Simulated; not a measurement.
# TaO2 (1T sheet): how robust is the cRPA U?

Aim: hold the target of a cRPA run on TaO2 (1T sheet) and move one thing at a time.

Program: an electronic-structure code. Level of theory: constrained RPA on PBE, plane waves, PAW. Results are calculated unless marked as measured.

In doubt: RPA on norm-conserving files with a d shell is listed as unsure (step 7), so the values of those runs are not to be relied on.

### Step 1. The starting structure

The cell holds 3 atoms: 1 Ta and 2 O. Cell: a = 3.040 Å, b = 3.040 Å, c = 28.793 Å, α = 90.0°, β = 90.0°, γ = 120.0°. Vacuum lies along c.

The structure was relaxed with PBE. The structure was generated from a model, not taken from a measurement. The runs that relaxed it are not among those shown. The program's search for lower electronic states was switched off, so nothing shows that the state found is the lowest. Spin-orbit coupling is left out unless a step names it. The default PAW set here is soft_2. Its files were made with PBE. The Coulomb interaction is cut off across the vacuum.

### Step 2. Base: Ta t2g, bands v1 to c2, 6×6×1 mesh, medium accuracy

Constrained RPA screens the interaction with every transition except those inside the target bands, which a later many-body model would treat itself.

File input.yaml:

```yaml
crystal:
  lattice:
    - [0.0, 2.14945937, 2.14945937]
    - [2.14945937, -2.14945937, 0.0]
    - [16.6235821, 16.6235821, -16.6235821]
  atoms:
    - { symbol: Ta, position: [0.0, 0.0, 0.3211981356] }
    - { symbol: O, position: [0.3333333333, 0.6666666667, 0.3602235766] }
    - { symbol: O, position: [0.6666666667, 0.3333333333, 0.2821726945] }
  periodic: [true, true, false]
kpoints:
  mp_grid: { grid: [12, 12, 1] }
hamiltonian:
  xc: pbe
scf:
  occupations: { method: gaussian, width: 0.08 }
  n_extra_bands: 19
  max_iter: 150
  lower_state_search: "off"
output:
  crpa:
    kmesh: [6, 6, 1]
    target_bands: [v1, c2]
    projections: [{ species: Ta, l: d, shell: 5, orbitals: [dxz, dyz, dxy] }]
  local_orbitals:
    kmesh: [12, 12, 1]
    orbitals: [{ species: Ta, l: d, shell: 5, orbitals: [dxz, dyz, dxy] }]
    window: { bands: [v1, c2] }
    seedname: lo
```

Launch:

```
$ dft run input.yaml --threads 4 --pin off --max-ram 14745MiB --backend cpu --events-out ev --progress --plain --runs-dir out
```

Numbers of over 12 decimals in the logs are rounded to 6 here.

Output:

```text
scf.n_extra_bands = 19 over 13 filled bands (N_el = 25.0): the run solves 32 bands
Engine: dft, aarch64-unknown-linux-gnu
Pseudopotentials: kind: paw
Pseudopotential: Ta, paw, valence charge 13, recommended cutoff 420 eV (normal), Ta.paw
Pseudopotential: O, paw, valence charge 6, recommended cutoff 420 eV (normal), O.paw
Functional definition: PBE
  parameter kappa = 0.804
  parameter beta = 0.066725
  exchange = pbe_x(kappa = kappa, mu = beta*pi^2/3)
  correlation = pbe_c(beta = beta)
Crystal: 3 atoms, lattice volume = 230.412 Å³
Basis set: ecut = 420 eV, 4465 PW (Γ)
Bands: 32, of which v1, the nominal top of the filled ones, is band 13 counted from 1 (12 counted from 0)
Symmetry: 12 space group operations
Space group: P-3m1 (ITA 164), of the structure as read, at distance tolerance 6.1e-5 Å
k-points: 19 of 144
Non-local potential: Ta, projectors of the file, l = 0: 3, l = 1: 2, l = 2: 2, l = 3: 1
Non-local potential: O, projectors of the file, l = 0: 2, l = 1: 2, l = 2: 1
PAW form: soft (Blöchl's): semilocal exchange-correlation on the pseudo side does not see the compensation charge
PAW one-centre angular grid: Ta, 590 points (default); XC on 64 Gauss nodes
PAW one-centre angular grid: O, 110 points (default); XC on 64 Gauss nodes
Initial density: superposition of atomic densities (neutral atoms: chi_scale 0, normalization atom), corrected by the library's trained network
Initial wavefunctions: pseudopotential atomic-orbital guess
Functional: x = pbe(κ = 0.804, μ = 0.219515), c = pbe(β = 0.066725)
SCF iter   1: F=—  HF=-11069.083233 eV  |F-HF|=—  |Δ(HF+E_count)|=         —  Δρ=2.90e-3  dr2=1.42e-2  ethr=1.77e-3  ⟨swp⟩=11.6  Hψ=4651  notcnv=0  defer=141
preconditioner: auto → LDOS  [insulator: Δε(μ)=0.078 eV  Ē_g=17.669 eV  σ=0.080 eV  W_gap=0.51  n_scr=16 (ndim 8)  ℏωp=10.1 eV  f_vac=0.817  D(μ)=2.87/eV (n_scr^D=12)  ε∞_Penn≈1.3  β→1.0]
SCF iter   2: F=—  HF=-11069.084078 eV  |F-HF|=—  |Δ(HF+E_count)|=   8.45e-4  Δρ=1.18e-3  dr2=1.95e-3  ethr=5.66e-5  ⟨swp⟩=3.5  Hψ=1304  notcnv=0  defer=267
SCF iter   3: F=—  HF=-11069.083821 eV  |F-HF|=—  |Δ(HF+E_count)|=   2.56e-4  Δρ=4.26e-4  dr2=4.54e-4  ethr=7.79e-6  ⟨swp⟩=3.1  Hψ=666  notcnv=0  defer=267
SCF iter   4: F=—  HF=-11069.083842 eV  |F-HF|=—  |Δ(HF+E_count)|=   2.02e-5  Δρ=1.71e-4  dr2=8.63e-5  ethr=1.82e-6  ⟨swp⟩=2.6  Hψ=567  notcnv=0  defer=267
SCF iter   5: F=—  HF=-11069.083849 eV  |F-HF|=—  |Δ(HF+E_count)|=   7.08e-6  Δρ=3.92e-5  dr2=4.02e-6  ethr=3.45e-7  ⟨swp⟩=2.9  Hψ=652  notcnv=0  defer=267
SCF iter   6: F=-11069.083852 eV  HF=-11069.083851 eV  |F-HF|=2.07e-7  |Δ(HF+E_count)|=   2.76e-6  Δρ=5.87e-6  dr2=7.31e-8  ethr=4.00e-10  ⟨swp⟩=22.3  Hψ=6971  notcnv=0
SCF 1 converged in 6 iterations: F = -11069.083852 eV  dr2 = 7.31e-8
[...]
NSCF: frozen V_eff on 22 k-points
NSCF: frozen V_eff on 7 k-points
[...]
cRPA screening: q 1/36
cRPA screening: q 2/36
cRPA screening: q 8/36 (q-point 3)
cRPA screening: q 14/36 (q-point 4)
cRPA screening: q 17/36 (q-point 8)
cRPA screening: q 23/36 (q-point 9)
cRPA screening: q 35/36 (q-point 15)
SCF converged after 6 iterations
Free energy (F): -11069.083852 eV
Harris-Foulkes:  -11069.083851 eV  (|F-HF|=2.07e-7)
Internal energy: -11069.074752 eV  (E = F + TS)
E sigma→0 (E₀):  -11069.079302 eV
Entropy (-TS):   -0.009100 eV (-3.033 meV/atom)
Fermi energy:    -5.077621 eV
--- Per-component energies (eV) ---
  E_band       = -638.741938
  E_kinetic    = 714.769600
  E_local      = -44734.251263  (includes V_loc(G=0)·N_el)
  E_nonlocal   = 109.725101
  E_hartree    = 21923.150963
  E_xc         = -365.380136
  E_vxc        = -391.427886  (∫ρ·V_xc dr)
  E_paw        = -8712.349957  (= ΣΔE_a)
  E_vpaw       = -183.844025  (= ΣTr[D̂ρ^β])
  E_aug_tail   = 0.005102  (compensation charges beyond the density's cutoff)
  E_ewald      = 19995.255838
  E_smearing   = -0.009100  (= −TS)
  E_closure    = 0.000000  (closes the sum)
  Σ components = -11069.083852   (vs F -11069.083852, Δ=0.00e0)
--- Band table (eV; the first three rows and the last of 19) ---
  k-point 0: bands = [... 9 lower, -9.6400, -9.1452, -9.1452, -4.9365, -4.9365, -3.4612, -2.3389, -0.4676, ... 15 higher]
  k-point 1: bands = [... 9 lower, -9.5643, -9.4553, -9.2784, -4.9778, -4.7389, -3.4401, -2.0376, -0.6608, ... 15 higher]
  k-point 2: bands = [... 9 lower, -10.3936, -9.5658, -9.2102, -5.1275, -4.2488, -3.3817, -1.4194, -0.7691, ... 15 higher]
  k-point 18: bands = [... 9 lower, -10.5025, -10.5025, -9.8775, -4.1353, -3.6264, -3.6264, 0.6080, 0.6080, ... 15 higher]
  the weakly bound empty levels are not read free of the cell's end (no_gap_told)
--- cRPA (band scheme, projected local orbitals): target bands 13..15 (1-based), 3 Wannier function(s), 6×6×1 mesh, 30 bands' worth read of 35 solved, ecut_chi 136.0 eV, v(q+G=0) probe_charge, pair densities all_electron ---
  χ-basis size per q: N_G = 793..846
  window electrons = 1.0000, filled by tetrahedron_uncorrected; constrained ε̄⁻¹(q = 0, 0) head = 0.732639; min gauge Gram eig = 0.5744
  Kanamori averages over each shell's own Wannier functions (sites counted from 0, functions from 1):
    Site 0, 5D, 3 of 5 d orbitals (Wannier functions 1, 2, 3; wannier90's mr 2, 3, 5):
      screened: U = 4.3415 eV, U' = 3.7181 eV, J = 0.3049 eV
      screened, to within: U = 1.5e-2 eV, U' = 1.5e-2 eV, J = 7.1e-4 eV
      bare: V = 11.0810 eV, V' = 10.1773 eV, J = 0.4173 eV
  Hermiticity witness max|P − P†| over intra, direct and exchange elements: 9.77e-15 eV (screened), 1.78e-15 eV (bare)
  Reality witness max|Im| over intra, direct and exchange elements: 8.22e-17 eV (screened), 5.53e-17 eV (bare)
```

It took 51 s on 4 threads of Arm Neoverse V1, shared host; peak memory 1.4 GiB; 3.2 min of CPU time.

Reading the cycles: dr2 is the Hartree energy of the density residual (eV), the measure of convergence; HF is the Harris–Foulkes estimate of the energy, which meets the free energy F at convergence.

Numbers from this step:

- U: 4.341 eV
- U prime (inter-orbital): 3.718 eV
- J: 0.3049 eV
- bare V: 11.08 eV
- bare J: 0.4173 eV
- stated bound on U: 0.01463 eV
- U over bare V: 0.3918
- electrons in the window: 1.000
- head of the constrained inverse dielectric matrix: 0.7326
- least eigenvalue of the projection's overlap: 0.5744
- target functions: 3
- bands in the sums: 30
- r.m.s. miss of the model bands: 2.06e-4 eV
- width of the target bands: 3.451 eV
- weight of the projected orbitals in the window: 0.7892

On the Ta t2g shell, screening brings the on-site interaction from 11.1 eV down to U = 4.34 eV.

### Step 3. Changed: 9×9×1 mesh

Edit input.yaml of step 2 so:

```diff
@@ -21,9 +21,4 @@
   crpa:
-    kmesh: [6, 6, 1]
+    kmesh: [9, 9, 1]
     target_bands: [v1, c2]
     projections: [{ species: Ta, l: d, shell: 5, orbitals: [dxz, dyz, dxy] }]
-  local_orbitals:
-    kmesh: [12, 12, 1]
-    orbitals: [{ species: Ta, l: d, shell: 5, orbitals: [dxz, dyz, dxy] }]
-    window: { bands: [v1, c2] }
-    seedname: lo
```

Output:

```text
[...]
Crystal: 3 atoms, lattice volume = 230.412 Å³
Basis set: ecut = 420 eV, 4465 PW (Γ)
Bands: 32, of which v1, the nominal top of the filled ones, is band 13 counted from 1 (12 counted from 0)
Symmetry: 12 space group operations
[...]
k-points: 19 of 144
[...]
SCF iter   1: F=—  HF=-11069.083233 eV  |F-HF|=—  |Δ(HF+E_count)|=         —  Δρ=2.90e-3  dr2=1.42e-2  ethr=1.77e-3  ⟨swp⟩=11.6  Hψ=4651  notcnv=0  defer=141
[...]
SCF iter   6: F=-11069.083852 eV  HF=-11069.083851 eV  |F-HF|=2.07e-7  |Δ(HF+E_count)|=   2.76e-6  Δρ=5.87e-6  dr2=7.31e-8  ethr=4.00e-10  ⟨swp⟩=22.3  Hψ=6971  notcnv=0
SCF 1 converged in 6 iterations: F = -11069.083852 eV  dr2 = 7.31e-8
[...]
NSCF: frozen V_eff on 12 k-points
[...]
cRPA screening: q 1/81
cRPA screening: q 2/81
cRPA screening: q 8/81 (q-point 3)
cRPA screening: q 14/81 (q-point 4)
cRPA screening: q 20/81 (q-point 5)
[...]
Internal energy: -11069.074752 eV  (E = F + TS)
E sigma→0 (E₀):  -11069.079302 eV
Entropy (-TS):   -0.009100 eV (-3.033 meV/atom)
Fermi energy:    -5.077621 eV
[...]
--- Band table (eV; the first three rows and the last of 19) ---
  k-point 0: bands = [... 9 lower, -9.6400, -9.1452, -9.1452, -4.9365, -4.9365, -3.4612, -2.3389, -0.4676, ... 15 higher]
  k-point 1: bands = [... 9 lower, -9.5643, -9.4553, -9.2784, -4.9778, -4.7389, -3.4401, -2.0376, -0.6608, ... 15 higher]
  k-point 2: bands = [... 9 lower, -10.3936, -9.5658, -9.2102, -5.1275, -4.2488, -3.3817, -1.4194, -0.7691, ... 15 higher]
  k-point 18: bands = [... 9 lower, -10.5025, -10.5025, -9.8775, -4.1353, -3.6264, -3.6264, 0.6080, 0.6080, ... 15 higher]
  the weakly bound empty levels are not read free of the cell's end (no_gap_told)
[...]
χ-basis size per q: N_G = 785..845
[...]
Site 0, 5D, 3 of 5 d orbitals (Wannier functions 1, 2, 3; wannier90's mr 2, 3, 5):
      screened: U = 4.3363 eV, U' = 3.7129 eV, J = 0.3050 eV
      screened, to within: U = 1.5e-2 eV, U' = 1.5e-2 eV, J = 6.8e-4 eV
      bare: V = 11.0628 eV, V' = 10.1591 eV, J = 0.4172 eV
[...]
[key lines of the parts left out:]
SCF converged after 6 iterations
Free energy (F): -11069.083852 eV
```

Elapsed: 2.4 min, on 4 threads; peak memory 1.5 GiB.

Numbers from this step:

| Property | Result |
| --- | --- |
| U | 4.336 eV |
| U prime (inter-orbital) | 3.713 eV |
| J | 0.3050 eV |
| bare V | 11.06 eV |
| bare J | 0.4172 eV |
| stated bound on U | 0.01443 eV |
| U over bare V | 0.3920 |
| electrons in the window | 1.0000 |
| head of the constrained inverse dielectric matrix | 0.7497 |
| least eigenvalue of the projection's overlap | 0.5744 |
| target functions | 3 |
| bands in the sums | 30 |
| width of the target bands | 3.451 eV |
| weight of the projected orbitals in the window | 0.7892 |

On the Ta t2g shell, screening brings the on-site interaction from 11.1 eV down to U = 4.34 eV.

### Step 4. Changed: smooth pair densities

Edit input.yaml of step 3 so:

```diff
@@ -21,4 +21,5 @@
   crpa:
-    kmesh: [9, 9, 1]
+    kmesh: [6, 6, 1]
     target_bands: [v1, c2]
     projections: [{ species: Ta, l: d, shell: 5, orbitals: [dxz, dyz, dxy] }]
+    pair_densities: pseudo
```

Output:

```text
[...]
Crystal: 3 atoms, lattice volume = 230.412 Å³
Basis set: ecut = 420 eV, 4465 PW (Γ)
Bands: 32, of which v1, the nominal top of the filled ones, is band 13 counted from 1 (12 counted from 0)
Symmetry: 12 space group operations
[...]
k-points: 19 of 144
[...]
the weakly bound empty levels are not read free of the cell's end (no_gap_told)
[...]
χ-basis size per q: N_G = 793..846
[...]
Site 0, 5D, 3 of 5 d orbitals (Wannier functions 1, 2, 3; wannier90's mr 2, 3, 5):
      screened: U = 4.3749 eV, U' = 3.7306 eV, J = 0.3151 eV
      screened, to within: U = 9.0e-3 eV, U' = 9.0e-3 eV, J = 3.6e-4 eV
      screened, sum over states alone: U = 4.6567 eV, U' = 3.9211 eV, J = 0.3587 eV
      bare: V = 11.0810 eV, V' = 10.1773 eV, J = 0.4173 eV
[...]
[key lines of the parts left out:]
SCF converged after 6 iterations
Free energy (F): -11069.083852 eV
Fermi energy:    -5.077621 eV
```

Run time: 46 s. Hardware: 4 threads; peak memory 1.3 GiB.

Numbers from this step:

* U: 4.375 eV
* U prime (inter-orbital): 3.731 eV
* J: 0.3151 eV
* bare V: 11.08 eV
* bare J: 0.4173 eV
* stated bound on U: 0.008915 eV
* U over bare V: 0.3948
* electrons in the window: 1.000
* head of the constrained inverse dielectric matrix: 0.7337
* least eigenvalue of the projection's overlap: 0.5744
* target functions: 3
* bands in the sums: 30
* width of the target bands: 3.451 eV
* weight of the projected orbitals in the window: 0.7892

On the Ta t2g shell, screening brings the on-site interaction from 11.1 eV down to U = 4.37 eV.

### Step 5. Changed: sums over states

Edit input.yaml of step 4 so:

```diff
@@ -24,2 +24,4 @@
     projections: [{ species: Ta, l: d, shell: 5, orbitals: [dxz, dyz, dxy] }]
-    pair_densities: pseudo
+    accuracy: sum_over_states
+    n_empty_bands: 52
+    ecut_chi: 250
```

Output:

```text
[...]
Crystal: 3 atoms, lattice volume = 230.412 Å³
Basis set: ecut = 420 eV, 4465 PW (Γ)
Bands: 32, of which v1, the nominal top of the filled ones, is band 13 counted from 1 (12 counted from 0)
Symmetry: 12 space group operations
[...]
k-points: 19 of 144
[...]
χ-basis size per q: N_G = 2007..2094
[...]
U and J over all bands: no bound (output.crpa.accuracy: sum_over_states); those below are of the sums over the bands read on the sphere of ecut_chi, with what the atoms add
[...]
Site 0, 5D, 3 of 5 d orbitals (Wannier functions 1, 2, 3; wannier90's mr 2, 3, 5):
      screened: U = 4.4576 eV, U' = 3.7700 eV, J = 0.3356 eV
      bare: V = 11.0810 eV, V' = 10.1773 eV, J = 0.4173 eV
[...]
[key lines of the parts left out:]
SCF converged after 6 iterations
Free energy (F): -11069.083852 eV
Fermi energy:    -5.077621 eV
```

It took 25 s on 4 threads; peak memory 0.88 GiB; 92 s of CPU time.

This variant gives U = 4.46 eV against 4.34 eV. It is a finite sum over empty states with no bound on its error and stays out of the table below.

### Step 6. Changed: sums without a band count

Edit input.yaml of step 5 so:

```diff
@@ -25,3 +25 @@
     accuracy: sum_over_states
-    n_empty_bands: 52
-    ecut_chi: 250
```

Output:

```text
Error: 2 input errors — fix all and re-run
  1. invalid value for `output.crpa.n_empty_bands`: is left out, and the sums over bands alone (accuracy: sum_over_states under output.crpa) have no default for it, since their result follows it; type one, or take accuracy: low, medium or high under output.crpa
  2. invalid value for `output.crpa.ecut_chi`: is left out, and the sums over bands alone (accuracy: sum_over_states under output.crpa) have no default for it, since their result follows it; type one, or take accuracy: low, medium or high under output.crpa
```

Elapsed: 0.06 s, on 4 threads; peak memory 0.076 GiB.

The program refused the input before any cycle.

The program's message: “Error: 2 input errors — fix all and re-run”

The fault put into this input: sums without a band count.

### Step 7. Changed: potentials

This step: constrained RPA on PBE, plane waves, norm-conserving pseudopotentials.

Edit input.yaml of step 6 so:

```diff
@@ -14,2 +14,3 @@
   xc: pbe
+  pseudopotentials: { kind: nc }
 scf:
@@ -24,2 +25 @@
     projections: [{ species: Ta, l: d, shell: 5, orbitals: [dxz, dyz, dxy] }]
-    accuracy: sum_over_states
```

Output:

```text
[...]
Crystal: 3 atoms, lattice volume = 230.412 Å³
Basis set: ecut = 1240 eV, 22827 PW (Γ)
Bands: 32, of which v1, the nominal top of the filled ones, is band 13 counted from 1 (12 counted from 0)
Symmetry: 12 space group operations
[...]
k-points: 19 of 144
[...]
the weakly bound empty levels are not read free of the cell's end (no_gap_told)
[...]
χ-basis size per q: N_G = 793..846
[...]
Site 0, 5D, 3 of 5 d orbitals (Wannier functions 1, 2, 3; wannier90's mr 2, 3, 5):
      screened: U = 4.3428 eV, U' = 3.7204 eV, J = 0.3049 eV
      screened, to within: U = 1.2e-2 eV, U' = 1.2e-2 eV, J = 8.4e-4 eV
      bare: V = 11.0810 eV, V' = 10.1777 eV, J = 0.4178 eV
[...]
[key lines of the parts left out:]
SCF converged after 8 iterations
Free energy (F): -2701.995547 eV
Fermi energy:    -5.091259 eV
```

Elapsed: 4.4 min, on 4 threads; peak memory 5.3 GiB.

Numbers from this step:

| Item | Value |
| --- | --- |
| U | 4.343 eV |
| U prime (inter-orbital) | 3.720 eV |
| J | 0.3049 eV |
| bare V | 11.08 eV |
| bare J | 0.4178 eV |
| stated bound on U | 0.01127 eV |
| U over bare V | 0.3919 |
| electrons in the window | 1.0000 |
| head of the constrained inverse dielectric matrix | 0.7327 |
| least eigenvalue of the projection's overlap | 0.5697 |
| target functions | 3 |
| bands in the sums | 30 |
| width of the target bands | 3.460 eV |
| weight of the projected orbitals in the window | 0.7870 |

On the Ta t2g shell, screening brings the on-site interaction from 11.1 eV down to U = 4.34 eV.

### Step 8. Changed: potentials

This step: constrained RPA on PBE, plane waves, PAW.

Edit input.yaml of step 7 so:

```diff
@@ -14,3 +14,3 @@
   xc: pbe
-  pseudopotentials: { kind: nc }
+  pseudopotentials: { kind: paw, source: dft }
 scf:
```

Output:

```text
[...]
Crystal: 3 atoms, lattice volume = 230.412 Å³
Basis set: ecut = 930 eV, 14825 PW (Γ)
Bands: 39, of which v1, the nominal top of the filled ones, is band 20 counted from 1 (19 counted from 0)
Symmetry: 12 space group operations
[...]
k-points: 19 of 144
[...]
the weakly bound empty levels are not read free of the cell's end (no_gap_told)
[...]
χ-basis size per q: N_G = 793..846
[...]
Site 0, 5D, 3 of 5 d orbitals (Wannier functions 1, 2, 3; wannier90's mr 2, 3, 5):
      screened: U = 4.3363 eV, U' = 3.7134 eV, J = 0.3053 eV
      screened, to within: U = 9.4e-3 eV, U' = 9.4e-3 eV, J = 5.8e-4 eV
      bare: V = 11.0763 eV, V' = 10.1737 eV, J = 0.4177 eV
[...]
[key lines of the parts left out:]
SCF converged after 9 iterations
Free energy (F): -17918.424674 eV
Fermi energy:    -5.073920 eV
```

Elapsed: 5.9 min, on 4 threads; peak memory 4 GiB.

Numbers from this step:

- U: 4.336 eV
- U prime (inter-orbital): 3.713 eV
- J: 0.3053 eV
- bare V: 11.08 eV
- bare J: 0.4177 eV
- stated bound on U: 0.009383 eV
- U over bare V: 0.3915
- electrons in the window: 1.0000
- head of the constrained inverse dielectric matrix: 0.7335
- least eigenvalue of the projection's overlap: 0.5694
- target functions: 3
- bands in the sums: 44
- width of the target bands: 3.465 eV
- weight of the projected orbitals in the window: 0.7875

On the Ta t2g shell, screening brings the on-site interaction from 11.1 eV down to U = 4.34 eV.

### Step 9. Side by side

Times are wall times on 4 threads of Arm Neoverse V1, shared host, good to a factor of about two.

| run | bare V (eV) | U (eV) | J (eV) | bound on U (eV) | width (eV) | time |
| --- | --- | --- | --- | --- | --- | --- |
| target window | 11.08 | 4.341 | 0.305 | 0.0146 | 3.45 | 51 s |
| 9×9×1 mesh | 11.06 | 4.336 | 0.305 | 0.0144 | 3.45 | 2.4 min |
| smooth pair densities | 11.08 | 4.375 | 0.315 | 0.0089 | 3.45 | 46 s |
| potentials | 11.08 | 4.343 | 0.305 | 0.0113 | 3.46 | 4.4 min |
| potentials | 11.08 | 4.336 | 0.305 | 0.0094 | 3.47 | 5.9 min |

### Step 10. Outcome

- target window: U 4.34 eV, J 0.30 eV
- 9×9×1 mesh: U 4.34 eV, J 0.30 eV
- smooth pair densities: U 4.37 eV, J 0.32 eV
- potentials: U 4.34 eV, J 0.30 eV
- potentials: U 4.34 eV, J 0.31 eV

9×9×1 mesh moves U by −0.01 eV (within the solver's bounds, for the mean over orbitals) at 2.8 times the time. Smooth pair densities moves U by +0.03 eV. Potentials moves U by +0.001 eV (within the solver's bounds, for the mean over orbitals) at 5.2 times the time. Potentials moves U by −0.01 eV (within the solver's bounds, for the mean over orbitals) at 6.9 times the time. The printed bound covers the solver alone, not the mesh. The parent state is non-magnetic and the interaction static (zero frequency); U depends on the window and the orbitals, so it belongs to this model alone. Spin-orbit coupling, which is strong for atoms this heavy, is left out.

[Paths, hosts, dates, memory and timing lines, banners, echoed tables and standing remarks are left out of the program output.]

[Logs are printed without paths, hosts, clocks, repeated set-up lines and the standing remarks that a program may print on its own settings, such as how far it seeks lower states.]

[Runs of the session that timed out or met a known fault of the program may be left out.]

[Hosts, paths, dates, database ids (printed as entryN), source tags and the programs' standing remarks are cut or masked in the printed files.]
